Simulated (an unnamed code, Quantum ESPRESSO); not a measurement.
# Ag(100), 5 layers: capacitance across a vacuum gap, part 5 of 6

How does the Fermi level of Ag(100), 5 layers move as charge is added against a counter-electrode?

Quantum ESPRESSO 7.5; plane-wave DFT, PBE, GBRV ultrasoft pseudopotentials; geometry by the unnamed code with PAW datasets.

So far. Step 11 (Ground state: constant Fermi level -5.0 eV): Gauss's law asks for a slope of 180.95 q/A = 0.137 eV/Å in the gap; the run gives 0.137.

## Step 12: Ground state: between two electrodes with a field of 0.002 Ry/bohr

bc2 puts electrodes at both ends of the cell; esm_efield times the cell length sets the bias between them, and the slab stays neutral.

Contents of bc2.in:

```
&control
  prefix = 'bc2'
  outdir = './out'
  pseudo_dir = './pseudo'
  calculation = 'scf'
  tprnfor = .true.
/
&system
  ibrav = 0
  nat = 5
  ntyp = 1
  ecutwfc = 40
  ecutrho = 200
  occupations = 'smearing'
  smearing = 'mv'
  degauss = 0.02
  assume_isolated = 'esm'
  esm_bc = 'bc2'
  esm_efield = 0.002
/
&electrons
  conv_thr = 1e-07
  mixing_beta = 0.4
  electron_maxstep = 120
  mixing_mode = 'local-TF'
/
ATOMIC_SPECIES
  Ag  107.8682  ag_pbe_v1.4.uspp.F.UPF
CELL_PARAMETERS angstrom
  2.89206673510000 0.00000000000000 0.00000000000000
  0.00000000000000 2.89206673510000 0.00000000000000
  0.00000000000000 0.00000000000000 23.18000000000000
ATOMIC_POSITIONS crystal
  Ag  0.000000000000 0.000000000000 -0.178614227264
  Ag  0.500000000000 0.500000000000 -0.090391621564
  Ag  0.000000000000 0.000000000000 -0.002169015864
  Ag  0.500000000000 0.500000000000 0.088928126140
  Ag  -0.000000000000 0.000000000000 0.178614227264
K_POINTS automatic
  8 8 1 0 0 0
```

Launch:

```sh
$ OMP_NUM_THREADS=1 mpirun -n 4 pw.x -nk 4 -in bc2.in > bc2.out
```

Output:

```text
[banner, memory and clock lines left out]
Program PWSCF v.7.5 starts
[citation notice left out]

[...]
Message from routine setup:
[...]
bravais-lattice index     =            0
     lattice parameter (alat)  =       5.4652  a.u.
     unit-cell volume          =    1308.3582 (a.u.)^3
     number of atoms/cell      =            5
     number of atomic types    =            1
     number of electrons       =        95.00
     number of Kohn-Sham states=           58
     kinetic-energy cutoff     =      40.0000  Ry
     charge density cutoff     =     200.0000  Ry
     scf convergence threshold =      1.0E-07
     mixing beta               =       0.4000
     number of iterations used =            8  local-TF  mixing
     Exchange-correlation=  SLA  PW   PBX  PBC
                           (   1   4   3   4   0   0   0)

     Effective Screening Medium Method
     Boundary Conditions: Metal-Slab-Metal
     total charge in unit cell        =   0.0000
     field strength                   =   0.0020 Ry/a.u.
     grid points for fit at edges     =        4

[...]
PseudoPot. # 1 for Ag read from file:
     ./pseudo/ag_pbe_v1.4.uspp.F.UPF
     Pseudo is Ultrasoft + core correction, Zval = 19.0
     Generated by new atomic code, or converted to UPF format
     Using radial grid of  887 points,  6 beta functions with:
                l(1) =   0
                l(2) =   0
                l(3) =   1
                l(4) =   1
                l(5) =   2
                l(6) =   2
     Q(r) pseudized with  6 coefficients,  rinner =    1.300   1.300   1.300
                                                       1.300   1.300

     atomic species   valence    mass     pseudopotential
     Ag               19.00   107.86820     Ag( 1.00)

      8 Sym. Ops. (no inversion) found

[...]
number of k points=    15  Marzari-Vanderbilt smearing, width (Ry)=  0.0200
[...]
Dense  grid:    62669 G-vectors     FFT dimensions: (  25,  25, 200)

     Smooth grid:    44649 G-vectors     FFT dimensions: (  24,  24, 180)

     Initial potential from superposition of free atoms

     starting charge      92.4998, renormalised to      95.0000

     negative rho (up, down):  2.910E-03 0.000E+00
     Starting wfcs are   65 randomized atomic wfcs

     Self-consistent Calculation

     iteration #  1     ecut=    40.00 Ry     beta= 0.40
     Davidson diagonalization with overlap
     c_bands:  3 eigenvalues not converged
     c_bands:  1 eigenvalues not converged
     ethr =  1.00E-02,  avg # of iterations = 13.7

     negative rho (up, down):  3.142E-02 0.000E+00

     total energy              =   -1478.11235623 Ry
     estimated scf accuracy    <       6.09302017 Ry

     iteration #  2     ecut=    40.00 Ry     beta= 0.40
[...]
negative rho (up, down):  6.116E-02 0.000E+00

[...]
total energy              =   -1477.52108974 Ry
     estimated scf accuracy    <       2.01773642 Ry

     iteration #  3     ecut=    40.00 Ry     beta= 0.40
[...]
negative rho (up, down):  5.652E-02 0.000E+00

[...]
total energy              =   -1477.92686387 Ry
     estimated scf accuracy    <       0.04709522 Ry

     iteration #  4     ecut=    40.00 Ry     beta= 0.40
[...]
c_bands:  2 eigenvalues not converged
     c_bands:  2 eigenvalues not converged
     c_bands:  1 eigenvalues not converged
[...]
negative rho (up, down):  4.491E-02 0.000E+00

[...]
total energy              =   -1478.00980365 Ry
     estimated scf accuracy    <       0.06008957 Ry

     iteration #  5     ecut=    40.00 Ry     beta= 0.40
[...]
negative rho (up, down):  3.670E-02 0.000E+00

[...]
total energy              =   -1478.03583060 Ry
     estimated scf accuracy    <       0.03372104 Ry

     iteration #  6     ecut=    40.00 Ry     beta= 0.40
[...]
negative rho (up, down):  3.663E-02 0.000E+00

[...]
total energy              =   -1478.03306669 Ry
     estimated scf accuracy    <       0.02865165 Ry

[...]
iteration # 16     ecut=    40.00 Ry     beta= 0.40
[...]
negative rho (up, down):  2.275E-03 0.000E+00

[...]
total energy              =   -1478.04081791 Ry
     estimated scf accuracy    <       0.00011235 Ry

     iteration # 17     ecut=    40.00 Ry     beta= 0.40
[...]
negative rho (up, down):  2.307E-03 0.000E+00

[...]
total energy              =   -1478.04079707 Ry
     estimated scf accuracy    <       0.00007377 Ry

     iteration # 18     ecut=    40.00 Ry     beta= 0.40
[...]
negative rho (up, down):  2.339E-03 0.000E+00

[...]
total energy              =   -1478.04074444 Ry
     estimated scf accuracy    <       0.00001265 Ry

     iteration # 19     ecut=    40.00 Ry     beta= 0.40
[...]
negative rho (up, down):  2.323E-03 0.000E+00

[...]
End of self-consistent calculation

          k = 0.0000 0.0000 0.0000 (  5681 PWs)   bands (ev):

   -95.6445 -95.6066 -95.5493 -95.3640 -95.3589 -59.1356 -59.0882 -59.0815
   -59.0815 -59.0434 -59.0434 -59.0052 -58.9719 -58.9719 -58.8275 -58.8223
   -58.8065 -58.8065 -58.8004 -58.8004 -10.9750 -10.1350  -9.8359  -9.7396
    -9.4606  -9.4403  -9.2600  -9.0236  -8.6972  -8.4903  -8.2171  -8.2171
    -7.8589  -7.8589  -7.6429  -7.4883  -7.3098  -7.3098  -7.2701  -7.2572
    -7.1101  -6.8395  -6.8216  -6.8216  -6.6722  -6.6088  -6.4953  -6.4953
    -5.5895  -3.5439  -2.3575  -0.3435   0.5431   1.2764   3.0096   3.9062
     6.0964   6.6258

          k = 0.0000 0.1250 0.0000 (  5623 PWs)   bands (ev):

   -95.6436 -95.6057 -95.5486 -95.3632 -95.3580 -59.1329 -59.0978 -59.0846
   -59.0800 -59.0572 -59.0420 -59.0038 -58.9826 -58.9713 -58.8266 -58.8214
   -58.8181 -58.8121 -58.8055 -58.7994 -10.6722  -9.9017  -9.7085  -9.5505
    -9.3856  -9.2063  -9.1659  -8.8068  -8.5884  -8.3798  -8.2763  -8.1676
    -8.0866  -7.8899  -7.7557  -7.5150  -7.4683  -7.3753  -7.3645  -7.3278
    -7.0818  -7.0347  -6.9309  -6.7865  -6.7598  -6.6278  -6.5976  -6.4859
    -5.0496  -3.0675  -1.7406  -0.0602   0.8482   1.5330   3.2955   4.0779
     5.4778   6.3795

[...]
the Fermi energy is    -3.6703 ev

!    total energy              =   -1478.04073253 Ry
     estimated scf accuracy    <       0.00000009 Ry
     smearing contrib. (-TS)   =       0.00033574 Ry
     internal energy E=F+TS    =   -1478.04106827 Ry

     The total energy is F=E-TS. E is the sum of the following terms:
     one-electron contribution =  -59368.81999085 Ry
     hartree contribution      =   29660.26183142 Ry
     xc contribution           =    -144.83032399 Ry
     ewald contribution        =   28375.34741515 Ry

     convergence has been achieved in  19 iterations

     negative rho (up, down):  2.323E-03 0.000E+00

     Forces acting on atoms (cartesian axes, Ry/au):

     atom    1 type  1   force =     0.00000000    0.00000000   -0.00466889
     atom    2 type  1   force =     0.00000000    0.00000000   -0.00402582
     atom    3 type  1   force =     0.00000000    0.00000000    0.00783315
     atom    4 type  1   force =     0.00000000    0.00000000    0.00019393
     atom    5 type  1   force =     0.00000000    0.00000000    0.00067442

     Total force =     0.009993     Total SCF correction =     0.001059
     SCF correction compared to forces is large: reduce conv_thr to get better values

[...]
```

Hardware: 4 MPI ranks of Arm Neoverse V2, shared host.

Read from the output:

| Item | Value |
| --- | --- |
| Fermi energy | -3.670 eV |
| slope of the potential below | -0.1017 eV/Å |
| vacuum line at the lower end of the cell, over the Fermi level | 4.862 eV |
| slope of the potential above | -0.1012 eV/Å |
| vacuum line at the upper end of the cell, over the Fermi level | 3.671 eV |

The potential energy, planar mean oscillates, so the rows of the table below give means over windows of 2.09 Å about each position, cut where the curve ends. Its maxima inside the range that stand out by 2 % of the span (Å: eV): -3.1: -0.761, -1.0: -0.750, 1.0: -0.277, 3.1: -0.515. Its minima: -4.2: -19.0, -2.1: -19.2, 0.0: -18.9, 2.1: -19.2, 4.2: -19.0.

Electrostatic potential energy of an electron; zero at the Fermi level. Table of potential energy, planar mean by z; means over each step:

z (Å), potential energy, planar mean (eV) and a bar from the least value:
```
   -10.54        4.8 ##############################
    -8.46        4.5 ##############################
    -6.37        4.0 ############################
    -4.28       -8.1 #
    -2.19       -8.7 
    -0.10       -8.5 
     1.99       -8.6 
     4.08       -8.3 #
     6.17        3.6 ###########################
     8.26        4.0 ############################
    10.35        3.8 ############################
```

The set field of 0.051 V/Å over 23.2 Å is a bias of 1.19 V; the two ends of the cell differ by 1.19 eV. The slope in the vacuum is 0.101 eV/Å in size, more than the set field, because the slab carries little of the drop.

## Step 13: Self-consistent run, with K_POINTS = [5, 5, 1] and nosym = True

A sensitivity test on the input.

Contents of q3.w0.in:

```
&control
  prefix = 'q3.w0'
  outdir = './out'
  pseudo_dir = './pseudo'
  calculation = 'scf'
  tprnfor = .true.
/
&system
  ibrav = 0
  nat = 5
  ntyp = 1
  ecutwfc = 40
  ecutrho = 200
  occupations = 'smearing'
  smearing = 'mv'
  degauss = 0.02
  assume_isolated = 'esm'
  esm_bc = 'bc3'
  tot_charge = 0.0125
  nosym = .true.
/
&electrons
  conv_thr = 1e-08
  mixing_beta = 0.4
  electron_maxstep = 120
  mixing_mode = 'local-TF'
/
ATOMIC_SPECIES
  Ag  107.8682  ag_pbe_v1.4.uspp.F.UPF
CELL_PARAMETERS angstrom
  2.89206673510000 0.00000000000000 0.00000000000000
  0.00000000000000 2.89206673510000 0.00000000000000
  0.00000000000000 0.00000000000000 23.18000000000000
ATOMIC_POSITIONS crystal
  Ag  0.000000000000 0.000000000000 -0.157043908023
  Ag  0.500000000000 0.500000000000 -0.068821302323
  Ag  0.000000000000 0.000000000000 0.019401303377
  Ag  0.500000000000 0.500000000000 0.110498445381
  Ag  -0.000000000000 0.000000000000 0.200184546505
K_POINTS automatic
  5 5 1 0 0 0
```

Launch:

```sh
$ OMP_NUM_THREADS=1 mpirun -n 4 pw.x -nk 2 -in q3.w0.in > q3.w0.out
```

Output:

```text
[banner, memory and clock lines left out]
Program PWSCF v.7.5 starts
[citation notice left out]

[...]
bravais-lattice index     =            0
     lattice parameter (alat)  =       5.4652  a.u.
     unit-cell volume          =    1308.3582 (a.u.)^3
     number of atoms/cell      =            5
     number of atomic types    =            1
     number of electrons       =        94.99
     number of Kohn-Sham states=           57
     kinetic-energy cutoff     =      40.0000  Ry
     charge density cutoff     =     200.0000  Ry
     scf convergence threshold =      1.0E-08
     mixing beta               =       0.4000
     number of iterations used =            8  local-TF  mixing
     Exchange-correlation=  SLA  PW   PBX  PBC
                           (   1   4   3   4   0   0   0)

     Effective Screening Medium Method
     Boundary Conditions: Vacuum-Slab-Metal
     total charge in unit cell        =   0.0125
     grid points for fit at edges     =        4

[...]
PseudoPot. # 1 for Ag read from file:
     ./pseudo/ag_pbe_v1.4.uspp.F.UPF
     Pseudo is Ultrasoft + core correction, Zval = 19.0
     Generated by new atomic code, or converted to UPF format
     Using radial grid of  887 points,  6 beta functions with:
                l(1) =   0
                l(2) =   0
                l(3) =   1
                l(4) =   1
                l(5) =   2
                l(6) =   2
     Q(r) pseudized with  6 coefficients,  rinner =    1.300   1.300   1.300
                                                       1.300   1.300

     atomic species   valence    mass     pseudopotential
     Ag               19.00   107.86820     Ag( 1.00)

     No symmetry found

[...]
number of k points=    13  Marzari-Vanderbilt smearing, width (Ry)=  0.0200
[...]
Dense  grid:    62669 G-vectors     FFT dimensions: (  25,  25, 200)

     Smooth grid:    44649 G-vectors     FFT dimensions: (  24,  24, 180)

     Initial potential from superposition of free atoms

     starting charge      92.4998, renormalised to      94.9875

     negative rho (up, down):  2.910E-03 0.000E+00
     Starting wfcs are   65 randomized atomic wfcs

     Self-consistent Calculation

     iteration #  1     ecut=    40.00 Ry     beta= 0.40
     Davidson diagonalization with overlap
     c_bands:  2 eigenvalues not converged
     ethr =  1.00E-02,  avg # of iterations = 13.2

     negative rho (up, down):  3.186E-02 0.000E+00

     total energy              =   -1478.10213875 Ry
     estimated scf accuracy    <       5.91053276 Ry

     iteration #  2     ecut=    40.00 Ry     beta= 0.40
[...]
negative rho (up, down):  5.915E-02 0.000E+00

[...]
total energy              =   -1477.61266808 Ry
     estimated scf accuracy    <       1.84695343 Ry

     iteration #  3     ecut=    40.00 Ry     beta= 0.40
[...]
negative rho (up, down):  6.107E-02 0.000E+00

[...]
total energy              =   -1477.91773851 Ry
     estimated scf accuracy    <       0.08735963 Ry

     iteration #  4     ecut=    40.00 Ry     beta= 0.40
[...]
c_bands:  3 eigenvalues not converged
     c_bands:  5 eigenvalues not converged
     c_bands:  3 eigenvalues not converged
     c_bands:  1 eigenvalues not converged
[...]
negative rho (up, down):  5.427E-02 0.000E+00

[...]
total energy              =   -1478.02049993 Ry
     estimated scf accuracy    <       0.06752695 Ry

     iteration #  5     ecut=    40.00 Ry     beta= 0.40
[...]
negative rho (up, down):  4.567E-02 0.000E+00

[...]
total energy              =   -1478.02082722 Ry
     estimated scf accuracy    <       0.01937673 Ry

     iteration #  6     ecut=    40.00 Ry     beta= 0.40
[...]
negative rho (up, down):  4.484E-02 0.000E+00

[...]
total energy              =   -1478.01758958 Ry
     estimated scf accuracy    <       0.02794305 Ry

[...]
iteration # 24     ecut=    40.00 Ry     beta= 0.40
[...]
negative rho (up, down):  2.358E-03 0.000E+00

[...]
total energy              =   -1478.05065468 Ry
     estimated scf accuracy    <       0.00000022 Ry

     iteration # 25     ecut=    40.00 Ry     beta= 0.40
[...]
negative rho (up, down):  2.351E-03 0.000E+00

[...]
total energy              =   -1478.05065481 Ry
     estimated scf accuracy    <       0.00000005 Ry

     iteration # 26     ecut=    40.00 Ry     beta= 0.40
[...]
c_bands:  1 eigenvalues not converged
     c_bands:  1 eigenvalues not converged
     c_bands:  1 eigenvalues not converged
     c_bands:  1 eigenvalues not converged
[...]
negative rho (up, down):  2.355E-03 0.000E+00

[...]
total energy              =   -1478.05063951 Ry
     estimated scf accuracy    <       0.00000001 Ry

     iteration # 27     ecut=    40.00 Ry     beta= 0.40
[...]
c_bands:  1 eigenvalues not converged
[...]
negative rho (up, down):  2.355E-03 0.000E+00

[...]
End of self-consistent calculation

          k = 0.0000 0.0000 0.0000 (  5681 PWs)   bands (ev):

   -97.8049 -97.7797 -97.6986 -97.4182 -97.3611 -61.3095 -61.2481 -61.2481
   -61.2387 -61.2026 -61.2026 -61.1723 -61.1232 -61.1232 -60.8888 -60.8579
   -60.8579 -60.8298 -60.8020 -60.8020 -13.1395 -12.2170 -12.0114 -11.9061
   -11.5338 -11.5066 -11.3337 -11.1496 -10.7458 -10.6048 -10.3827 -10.3827
    -9.9463  -9.9463  -9.7196  -9.6569  -9.4441  -9.4239  -9.4239  -9.3357
    -9.1963  -8.9949  -8.8841  -8.8841  -8.7250  -8.6745  -8.6192  -8.6192
    -7.6906  -5.5781  -4.4186  -2.0671  -1.1433  -0.5471   1.2766   1.9783
     4.1730

          k = 0.0000 0.2000 0.0000 (  5613 PWs)   bands (ev):

   -97.8025 -97.7782 -97.6966 -97.4163 -97.3591 -61.3042 -61.2842 -61.2436
   -61.2370 -61.2261 -61.2016 -61.1721 -61.1502 -61.1210 -60.8869 -60.8857
   -60.8557 -60.8304 -60.8274 -60.7998 -12.4286 -11.8385 -11.7413 -11.4111
   -11.3572 -11.2468 -10.9689 -10.5321 -10.5025 -10.3936 -10.3558 -10.2805
   -10.2489 -10.0816  -9.9746  -9.7748  -9.6945  -9.6299  -9.5484  -9.4555
    -9.3774  -9.1970  -9.1795  -8.9348  -8.8708  -8.6969  -8.6435  -8.3317
    -6.5686  -4.4862  -3.0025  -1.3425  -0.3745   0.0936   1.2421   1.9803
     2.5126

[...]
the Fermi energy is    -5.6583 ev

!    total energy              =   -1478.05063726 Ry
     estimated scf accuracy    <          1.0E-09 Ry
     smearing contrib. (-TS)   =      -0.00220716 Ry
     internal energy E=F+TS    =   -1478.04843010 Ry

     The total energy is F=E-TS. E is the sum of the following terms:
     one-electron contribution = -135590.98208085 Ry
     hartree contribution      =   67763.97864051 Ry
     xc contribution           =    -144.82917396 Ry
     ewald contribution        =   66493.78418420 Ry

     convergence has been achieved in  27 iterations

     negative rho (up, down):  2.355E-03 0.000E+00

     Forces acting on atoms (cartesian axes, Ry/au):

     atom    1 type  1   force =    -0.00000008    0.00000030   -0.00205877
     atom    2 type  1   force =    -0.00000012   -0.00000012   -0.00827015
     atom    3 type  1   force =     0.00000009   -0.00000017    0.00806106
     atom    4 type  1   force =    -0.00000001   -0.00000005    0.00485627
     atom    5 type  1   force =     0.00000011    0.00000003   -0.00269900

     Total force =     0.012980     Total SCF correction =     0.000219

[...]
```

The changed values were drawn from a wide range, not chosen for quality; the comparison shows what they did here together.

Beside the run it was changed from:

```csv
quantity,this run,unchanged run,difference
"vacuum line at the upper end of the cell, over the Fermi level (eV)",5.659,5.729,-0.071
"vacuum line at the lower end of the cell, over the Fermi level (eV)",4.182,4.265,-0.082
SCF iterations,27,19,
```

This run starts from superposed atoms, the unchanged one from a saved density, so their iteration counts don't compare.

Levels move by up to 82 meV, so the change matters at the level of the results.

(Continued in part 6 of 6.)

[Logs are printed without paths, hosts, clocks, repeated set-up lines and the standing remarks that a program may print on its own settings, such as how far it seeks lower states.]

[Hosts, paths, dates, database ids (printed as entryN), source tags and the programs' standing remarks are cut or masked in the printed files.]

[Maps of the electrostatic potential energy from the unnamed code leave out the sawtooth potential of an applied field or a dipole correction, so their vacuum need not be flat; planar profiles and work functions include it.]
